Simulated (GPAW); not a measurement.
# An In chain with one bond drawn out by 1.4 Å: converging a transmission, part 2 of 3

Aim: the cheapest settings that leave the conductance of an In chain with one bond drawn out by 1.4 Å unchanged.

GPAW 26.7.0; GPAW LCAO, PAW setups; Landauer transmission from Green's functions with principal layers (ASE), zero bias.

So far, conductance (G₀): step 2 (the reference run) 0.967; step 4 (k-points along the lead 4) 0.920; step 5 (k-points along the lead 8) 0.949; step 6 (k-points along the lead 30) 0.966; step 8 (SCF mesh 1×1×1) 1.08.

## Step 9: K-points along the junction cell: kz = 2

Input file run.py:

```python
import json
import numpy as np
from ase import Atoms
from ase.transport.calculators import TransportCalculator
from gpaw import GPAW, FermiDirac
from gpaw.lcao.tools import get_lcao_hamiltonian
from scipy.linalg import eigh

# The junction with lead layers at both ends, along the third cell vector
device = Atoms(
    ['In', 'In', 'In', 'In', 'In', 'In', 'In', 'In', 'In', 'In'],
    positions=[
        [4.50000, 4.50000, 1.47500],
        [4.50000, 4.50000, 4.42500],
        [4.50000, 4.50000, 7.37500],
        [4.50000, 4.50000, 10.32500],
        [4.50000, 4.50000, 13.27500],
        [4.50000, 4.50000, 17.62500],
        [4.50000, 4.50000, 20.57500],
        [4.50000, 4.50000, 23.52500],
        [4.50000, 4.50000, 26.47500],
        [4.50000, 4.50000, 29.42500]],
    cell=[[9.0, 0.0, 0.0], [0.0, 9.0, 0.0], [0.0, 0.0, 30.9]],
    pbc=True)

# One principal layer of the lead: the first 3 atoms of the device
lead = Atoms(
    ['In', 'In', 'In'],
    positions=[
        [4.50000, 4.50000, 1.47500],
        [4.50000, 4.50000, 4.42500],
        [4.50000, 4.50000, 7.37500]],
    cell=[[9.0, 0.0, 0.0], [0.0, 9.0, 0.0], [0.0, 0.0, 8.85]],
    pbc=True)

settings = dict(mode='lcao', basis='szp(dzp)', xc='PBE', h=0.2,
                occupations=FermiDirac(0.1), maxiter=250,
                mixer=dict(beta=0.1, nmaxold=8, weight=100.0),
                convergence=dict(density=0.0001))
energies = np.arange(-2, 2 + 1e-9, 0.05)
eta = 0.0001
n1, n2 = 1, 1
# k and -k transmit alike, so half of the mesh across the current serves
mesh = [(i, j) for i in range(n1) for j in range(n2) if (i, j) <= (-i % n1, -j % n2)]
weights = np.array([1 if (i, j) == (-i % n1, -j % n2) else 2 for i, j in mesh]) / (n1 * n2)

# [... helper functions left out ...]
fermi_lead = ground_state(lead, (1, 1, 13), 'lead.txt')
fermi_device = ground_state(device, (1, 1, 2), 'device.txt')
# [... loop over the mesh left out, but for ...]
        # Shift the lead onto the potential of the device's first layer
        shift = ((H[:, 0, 0] - H0[:, 0, 0]) / S0[0, 0]).real.mean()
# [...]
kT = 8.617333e-5 * 500
bias = [0.1, 0.2, 0.5, 1.0, 1.5, 2.0]
# [... integrals and printing left out ...]
```

The run is started by

```bash
OMP_NUM_THREADS=1 OPENBLAS_NUM_THREADS=1 python run.py
```

The program printed:

```text
basis functions: device 140, principal layer 42
Fermi level: lead -2.3506 eV, device -2.3086 eV; lead shifted by -0.0089 eV
largest coupling past the next layer 1.86e-06 eV, largest misfit of the first layer 0.057 eV
  E-E_F (eV)   T (one spin)  [channel counts left out]
    -2.000    1.7432e-09
    -1.950    8.2010e-10
    -1.900    4.9821e-10
    -1.850    3.5737e-10
    -1.800    2.9024e-10
    -1.750    2.6102e-10
    -1.700    2.5682e-10
    -1.650    2.7495e-10
    -1.600    3.2017e-10
    -1.550    4.0743e-10
    -1.500    5.7301e-10
    -1.450    9.0995e-10
    -1.400    1.6996e-09
    -1.350    4.0721e-09
    -1.300    1.5889e-08
    -1.250    5.1027e-07
[...]
1.650    9.8691e-01
     1.700    9.8413e-01
     1.750    9.8082e-01
     1.800    9.7682e-01
     1.850    9.8189e-01
     1.900    9.7020e-01
     1.950    9.6538e-01
     2.000    9.6051e-01
conductance at 500 K: 0.98597 G0 a cell; thermopower -12.41 uV/K
current from the zero-bias T(E) at 0.1 V: 7.5775 uA
current from the zero-bias T(E) at 0.2 V: 14.812 uA
current from the zero-bias T(E) at 0.5 V: 33.366 uA
current from the zero-bias T(E) at 1.0 V: 59.91 uA
current from the zero-bias T(E) at 1.5 V: 85.485 uA
current from the zero-bias T(E) at 2.0 V: 110.9 uA
```

Run time: 34 s. Hardware: 1 thread of Arm Neoverse V2, shared host; peak memory 1 GiB.

This step gave:

```
conductance                                 : 0.9860 G₀
largest misfit of the first principal layer : 0.05722 eV
shift that aligns the lead                  : -0.008883 eV
transmission at the Fermi level (one spin)  : 1.058
```

One spin. Transmission, zone mean against energy, zero at the Fermi level:

energy (eV), transmission, zone mean and a bar:
```
    -2.00       0.00 
    -1.85       0.00 
    -1.70       0.00 
    -1.60       0.00 
    -1.45       0.00 
    -1.30       0.00 
    -1.15       0.26 #######
    -1.05       0.35 ##########
    -0.90       0.40 ###########
    -0.75       0.43 ############
    -0.60       0.45 #############
    -0.50       0.46 #############
    -0.35       0.47 #############
    -0.20       0.48 ##############
    -0.05       1.00 ############################
     0.00       1.06 ##############################
     0.05       1.05 ##############################
     0.20       0.96 ###########################
     0.35       0.90 #########################
     0.50       0.87 #########################
     0.60       0.87 #########################
     0.75       0.89 #########################
     0.90       0.92 ##########################
     1.05       0.95 ###########################
     1.15       0.97 ###########################
     1.30       0.98 ############################
     1.45       0.99 ############################
     1.60       0.99 ############################
     1.70       0.98 ############################
     1.85       0.98 ############################
     2.00       0.96 ###########################
```

Not self-consistent under bias; the bias window is split evenly. Current through one cell, from the zero-bias transmission against bias:

```csv
bias (V),"current through one cell, from the zero-bias transmission (μA)"
0.100,7.58
0.200,14.8
0.500,33.4
1.000,59.9
1.500,85.5
2.000,111
```

The conductance, 0.986 G₀, lies 1.9 % above that of the base run.

## Step 10: Varying the k-points along the junction cell: kz = 6

run.py, as its differences from that of step 9:

```diff
@@ -48,3 +48,3 @@
 fermi_lead = ground_state(lead, (1, 1, 13), 'lead.txt')
-fermi_device = ground_state(device, (1, 1, 2), 'device.txt')
+fermi_device = ground_state(device, (1, 1, 6), 'device.txt')
 # [... loop over the mesh left out, but for ...]
```

The program printed:

```text
basis functions: device 140, principal layer 42
Fermi level: lead -2.3506 eV, device -2.3004 eV; lead shifted by 0.0035 eV
largest coupling past the next layer 1.86e-06 eV, largest misfit of the first layer 0.070 eV
  E-E_F (eV)   T (one spin)  [channel counts left out]
    -2.000    2.2323e-09
    -1.950    9.5742e-10
    -1.900    5.5111e-10
[...]
1.950    9.6938e-01
     2.000    9.6350e-01
conductance at 500 K: 0.96996 G0 a cell; thermopower -13.91 uV/K
current from the zero-bias T(E) at 0.1 V: 7.4589 uA
current from the zero-bias T(E) at 0.2 V: 14.603 uA
current from the zero-bias T(E) at 0.5 V: 33.057 uA
current from the zero-bias T(E) at 1.0 V: 59.478 uA
current from the zero-bias T(E) at 1.5 V: 84.884 uA
current from the zero-bias T(E) at 2.0 V: 110.09 uA
```

Wall time 46 s (1 thread); peak memory 1 GiB.

The conductance, 0.970 G₀, lies 0.3 % above that of the base run.

## Step 11: Convergence in the k-points along the junction cell

The runs and the base run on one axis.

This step: convergence of the conductance (GPAW 26.7.0).

Table of conductance by k-points along the junction cell:

```csv
k-points along the junction cell,conductance (G₀)
1.00,1.08
2.00,0.986
3.00,0.967
6.00,0.970
```

## Step 12: Grid spacing: h = 0.3

The real-space grid carries density and potential; a coarse one breaks translation symmetry along the lead and scatters electrons that should pass.

This step: GPAW LCAO, PAW setups; Landauer transmission from Green's functions with principal layers (ASE), zero bias (GPAW 26.7.0).

run.py, as its differences from that of step 10:

```diff
@@ -35,3 +35,3 @@
 
-settings = dict(mode='lcao', basis='szp(dzp)', xc='PBE', h=0.2,
+settings = dict(mode='lcao', basis='szp(dzp)', xc='PBE', h=0.3,
                 occupations=FermiDirac(0.1), maxiter=250,
@@ -48,3 +48,3 @@
 fermi_lead = ground_state(lead, (1, 1, 13), 'lead.txt')
-fermi_device = ground_state(device, (1, 1, 6), 'device.txt')
+fermi_device = ground_state(device, (1, 1, 3), 'device.txt')
 # [... loop over the mesh left out, but for ...]
```

The program printed:

```text
basis functions: device 140, principal layer 42
Fermi level: lead -2.3540 eV, device -2.3041 eV; lead shifted by 0.0035 eV
largest coupling past the next layer 1.86e-06 eV, largest misfit of the first layer 0.067 eV
  E-E_F (eV)   T (one spin)  [channel counts left out]
    -2.000    1.7103e-09
    -1.950    7.9217e-10
    -1.900    4.7504e-10
    -1.850    3.3665e-10
    -1.800    2.7012e-10
    -1.750    2.3987e-10
    -1.700    2.3280e-10
    -1.650    2.4545e-10
    -1.600    2.8078e-10
    -1.550    3.4973e-10
    -1.500    4.7873e-10
    -1.450    7.3308e-10
    -1.400    1.2982e-09
    -1.350    2.8435e-09
    -1.300    9.0914e-09
    -1.250    8.5460e-08
[...]
1.650    9.9342e-01
     1.700    9.9186e-01
     1.750    9.8953e-01
     1.800    9.8648e-01
     1.850    9.8228e-01
     1.900    9.7899e-01
     1.950    9.7452e-01
     2.000    9.6992e-01
conductance at 500 K: 0.96961 G0 a cell; thermopower -13.85 uV/K
current from the zero-bias T(E) at 0.1 V: 7.4562 uA
current from the zero-bias T(E) at 0.2 V: 14.598 uA
current from the zero-bias T(E) at 0.5 V: 33.039 uA
current from the zero-bias T(E) at 1.0 V: 59.369 uA
current from the zero-bias T(E) at 1.5 V: 84.781 uA
current from the zero-bias T(E) at 2.0 V: 109.99 uA
```

The job ended after 18 s (1 thread; peak memory 0.37 GiB).

This step gave:

```
conductance                                 : 0.9696 G₀
largest misfit of the first principal layer : 0.06683 eV
shift that aligns the lead                  : 0.003496 eV
transmission at the Fermi level (one spin)  : 1.035
```

One spin. Transmission, zone mean against energy, zero at the Fermi level:

energy (eV), transmission, zone mean and a bar:
```
    -2.00       0.00 
    -1.90       0.00 
    -1.80       0.00 
    -1.70       0.00 
    -1.55       0.00 
    -1.45       0.00 
    -1.35       0.00 
    -1.25       0.00 
    -1.15       0.22 ######
    -1.05       0.33 #########
    -0.90       0.39 ###########
    -0.80       0.42 ############
    -0.70       0.43 ############
    -0.60       0.45 #############
    -0.50       0.46 #############
    -0.40       0.47 #############
    -0.25       0.48 ##############
    -0.15       0.59 #################
    -0.05       0.96 ###########################
     0.00       1.04 ##############################
     0.05       1.05 ##############################
     0.15       0.99 ############################
     0.25       0.92 ##########################
     0.40       0.87 #########################
     0.50       0.86 #########################
     0.60       0.86 #########################
     0.70       0.88 #########################
     0.80       0.90 ##########################
     0.90       0.91 ##########################
     1.05       0.94 ###########################
     1.15       0.96 ###########################
     1.25       0.97 ############################
     1.35       0.98 ############################
     1.45       0.99 ############################
     1.55       0.99 ############################
     1.70       0.99 ############################
     1.80       0.99 ############################
     1.90       0.98 ############################
     2.00       0.97 ############################
```

Not self-consistent under bias; the bias window is split evenly. Current through one cell, from the zero-bias transmission against bias:

```csv
bias (V),"current through one cell, from the zero-bias transmission (μA)"
0.100,7.46
0.200,14.6
0.500,33.0
1.000,59.4
1.500,84.8
2.000,110
```

The conductance, 0.970 G₀, lies 0.2 % above that of the base run.

## Step 13: Varying the grid spacing

run.py, as its differences from that of step 12:

```diff
@@ -35,3 +35,3 @@
 
-settings = dict(mode='lcao', basis='szp(dzp)', xc='PBE', h=0.3,
+settings = dict(mode='lcao', basis='szp(dzp)', xc='PBE', h=0.26,
                 occupations=FermiDirac(0.1), maxiter=250,
```

The program printed:

```text
basis functions: device 140, principal layer 42
Fermi level: lead -2.3511 eV, device -2.3013 eV; lead shifted by 0.0031 eV
largest coupling past the next layer 1.86e-06 eV, largest misfit of the first layer 0.071 eV
  E-E_F (eV)   T (one spin)  [channel counts left out]
    -2.000    2.1056e-09
    -1.950    9.1858e-10
    -1.900    5.3351e-10
    -1.850    3.7057e-10
    -1.800    2.9329e-10
    -1.750    2.5790e-10
    -1.700    2.4852e-10
    -1.650    2.6067e-10
    -1.600    2.9715e-10
    -1.550    3.6942e-10
    -1.500    5.0557e-10
    -1.450    7.7573e-10
    -1.400    1.3813e-09
    -1.350    3.0629e-09
    -1.300    1.0105e-08
    -1.250    1.1138e-07
[...]
1.650    9.9252e-01
     1.700    9.9066e-01
     1.750    9.8798e-01
     1.800    9.8454e-01
     1.850    9.8042e-01
     1.900    9.7571e-01
     1.950    9.7047e-01
     2.000    9.6480e-01
conductance at 500 K: 0.96853 G0 a cell; thermopower -13.81 uV/K
current from the zero-bias T(E) at 0.1 V: 7.4477 uA
current from the zero-bias T(E) at 0.2 V: 14.58 uA
current from the zero-bias T(E) at 0.5 V: 32.998 uA
current from the zero-bias T(E) at 1.0 V: 59.292 uA
current from the zero-bias T(E) at 1.5 V: 84.678 uA
current from the zero-bias T(E) at 2.0 V: 109.86 uA
```

The job ended after 24 s (1 thread; peak memory 0.6 GiB).

Numbers from this step:

| Quantity | Value |
| --- | --- |
| conductance | 0.9685 G₀ |
| largest misfit of the first principal layer | 0.07051 eV |
| shift that aligns the lead | 0.003094 eV |

One spin. The transmission, zone mean by energy, zero at the Fermi level:

```csv
energy (eV),"transmission, zone mean"
-2.00,2.1e-9
-1.85,3.7e-10
-1.70,2.5e-10
-1.60,3.0e-10
-1.45,7.8e-10
-1.30,1.0e-8
-1.15,0.227
-1.05,0.328
-0.90,0.391
-0.75,0.423
-0.60,0.445
-0.50,0.456
-0.35,0.470
-0.20,0.481
-0.05,0.961
0.00,1.03
0.05,1.05
0.20,0.953
0.35,0.879
0.50,0.859
0.60,0.864
0.75,0.885
0.90,0.915
1.05,0.943
1.15,0.960
1.30,0.979
1.45,0.991
1.60,0.993
1.70,0.991
1.85,0.980
2.00,0.965
```

Not self-consistent under bias; the bias window is split evenly. Current through one cell, from the zero-bias transmission against bias:

```csv
bias (V),"current through one cell, from the zero-bias transmission (μA)"
0.100,7.45
0.200,14.6
0.500,33.0
1.000,59.3
1.500,84.7
2.000,110
```

The conductance equals that of the base run to 0.2 %.

## Step 14: Grid spacing: h = 0.22

run.py, as its differences from that of step 13:

```diff
@@ -35,3 +35,3 @@
 
-settings = dict(mode='lcao', basis='szp(dzp)', xc='PBE', h=0.26,
+settings = dict(mode='lcao', basis='szp(dzp)', xc='PBE', h=0.22,
                 occupations=FermiDirac(0.1), maxiter=250,
```

The program printed:

```text
basis functions: device 140, principal layer 42
Fermi level: lead -2.3508 eV, device -2.3011 eV; lead shifted by 0.0037 eV
largest coupling past the next layer 1.86e-06 eV, largest misfit of the first layer 0.070 eV
  E-E_F (eV)   T (one spin)  [channel counts left out]
    -2.000    2.1862e-09
    -1.950    9.4295e-10
    -1.900    5.4435e-10
[...]
1.950    9.6967e-01
     2.000    9.6371e-01
conductance at 500 K: 0.96748 G0 a cell; thermopower -13.92 uV/K
current from the zero-bias T(E) at 0.1 V: 7.4403 uA
current from the zero-bias T(E) at 0.2 V: 14.569 uA
current from the zero-bias T(E) at 0.5 V: 33.001 uA
current from the zero-bias T(E) at 1.0 V: 59.452 uA
current from the zero-bias T(E) at 1.5 V: 84.844 uA
current from the zero-bias T(E) at 2.0 V: 110.04 uA
```

It took 31 s on 1 thread; peak memory 0.8 GiB.

One spin. Table of transmission, zone mean by energy, zero at the Fermi level:

energy (eV), transmission, zone mean and a bar:
```
    -2.00       0.00 
    -1.85       0.00 
    -1.70       0.00 
    -1.60       0.00 
    -1.45       0.00 
    -1.30       0.00 
    -1.15       0.23 #######
    -1.05       0.33 #########
    -0.90       0.39 ###########
    -0.75       0.42 ############
    -0.60       0.44 #############
    -0.50       0.46 #############
    -0.35       0.47 #############
    -0.20       0.48 ##############
    -0.05       0.96 ###########################
     0.00       1.03 ##############################
     0.05       1.05 ##############################
     0.20       0.95 ###########################
     0.35       0.93 ###########################
     0.50       0.86 #########################
     0.60       0.86 #########################
     0.75       0.89 #########################
     0.90       0.91 ##########################
     1.05       0.94 ###########################
     1.15       0.96 ###########################
     1.30       0.98 ############################
     1.45       0.99 ############################
     1.60       0.99 ############################
     1.70       0.99 ############################
     1.85       0.97 ############################
     2.00       0.96 ############################
```

The conductance equals that of the base run to 0.2 %.

## Step 15: Grid spacing: h = 0.16

run.py, as its differences from that of step 14:

```diff
@@ -35,3 +35,3 @@
 
-settings = dict(mode='lcao', basis='szp(dzp)', xc='PBE', h=0.22,
+settings = dict(mode='lcao', basis='szp(dzp)', xc='PBE', h=0.16,
                 occupations=FermiDirac(0.1), maxiter=250,
```

The program printed:

```text
basis functions: device 140, principal layer 42
Fermi level: lead -2.3504 eV, device -2.3005 eV; lead shifted by 0.0033 eV
largest coupling past the next layer 1.86e-06 eV, largest misfit of the first layer 0.070 eV
  E-E_F (eV)   T (one spin)  [channel counts left out]
    -2.000    2.2827e-09
    -1.950    9.7247e-10
    -1.900    5.5782e-10
[...]
1.950    9.7008e-01
     2.000    9.6441e-01
conductance at 500 K: 0.96723 G0 a cell; thermopower -13.83 uV/K
current from the zero-bias T(E) at 0.1 V: 7.4379 uA
current from the zero-bias T(E) at 0.2 V: 14.562 uA
current from the zero-bias T(E) at 0.5 V: 32.958 uA
current from the zero-bias T(E) at 1.0 V: 59.197 uA
current from the zero-bias T(E) at 1.5 V: 84.571 uA
current from the zero-bias T(E) at 2.0 V: 109.76 uA
```

The job ended after 74 s (1 thread; peak memory 1.9 GiB).

One spin. Table of transmission, zone mean by energy, zero at the Fermi level:

```csv
energy (eV),"transmission, zone mean"
-2.000,2.3e-9
-1.800,3.0e-10
-1.600,3.0e-10
-1.400,1.4e-9
-1.200,0.119
-1.000,0.357
-0.800,0.414
-0.600,0.444
-0.400,0.465
-0.200,0.480
0.000,1.03
0.050,1.05
0.200,0.952
0.400,0.866
0.600,0.863
0.800,0.895
1.000,0.934
1.200,0.967
1.400,0.987
1.600,0.993
1.800,0.984
2.000,0.964
```

The conductance equals that of the base run to 0.2 %.

## Step 16: Varying the grid spacing

run.py, as its differences from that of step 15:

```diff
@@ -35,3 +35,3 @@
 
-settings = dict(mode='lcao', basis='szp(dzp)', xc='PBE', h=0.16,
+settings = dict(mode='lcao', basis='szp(dzp)', xc='PBE', h=0.14,
                 occupations=FermiDirac(0.1), maxiter=250,
```

The program printed:

```text
basis functions: device 140, principal layer 42
Fermi level: lead -2.3503 eV, device -2.3005 eV; lead shifted by 0.0034 eV
largest coupling past the next layer 1.86e-06 eV, largest misfit of the first layer 0.070 eV
  E-E_F (eV)   T (one spin)  [channel counts left out]
    -2.000    2.2981e-09
    -1.950    9.7699e-10
    -1.900    5.5981e-10
[...]
1.950    9.7003e-01
     2.000    9.6432e-01
conductance at 500 K: 0.96713 G0 a cell; thermopower -13.84 uV/K
current from the zero-bias T(E) at 0.1 V: 7.4372 uA
current from the zero-bias T(E) at 0.2 V: 14.561 uA
current from the zero-bias T(E) at 0.5 V: 32.96 uA
current from the zero-bias T(E) at 1.0 V: 59.224 uA
current from the zero-bias T(E) at 1.5 V: 84.597 uA
current from the zero-bias T(E) at 2.0 V: 109.79 uA
```

The job ended after 1.8 min (1 thread; peak memory 2.8 GiB).

The conductance equals that of the base run to 0.2 %.

## Step 17: Convergence in the grid spacing

The runs and the base run on one axis.

This step: convergence of the conductance (GPAW 26.7.0).

Table of conductance by grid spacing:

```csv
grid spacing (Å),conductance (G₀)
0.1400,0.967
0.1600,0.967
0.2000,0.967
0.2200,0.967
0.2600,0.969
0.3000,0.970
```

(Part 2 of 3 ends here.)

[Logs are printed without paths, hosts, clocks, repeated set-up lines and the standing remarks that a program may print on its own settings, such as how far it seeks lower states.]

[Hosts, paths, dates, database ids (printed as entryN), source tags and the programs' standing remarks are cut or masked in the printed files.]
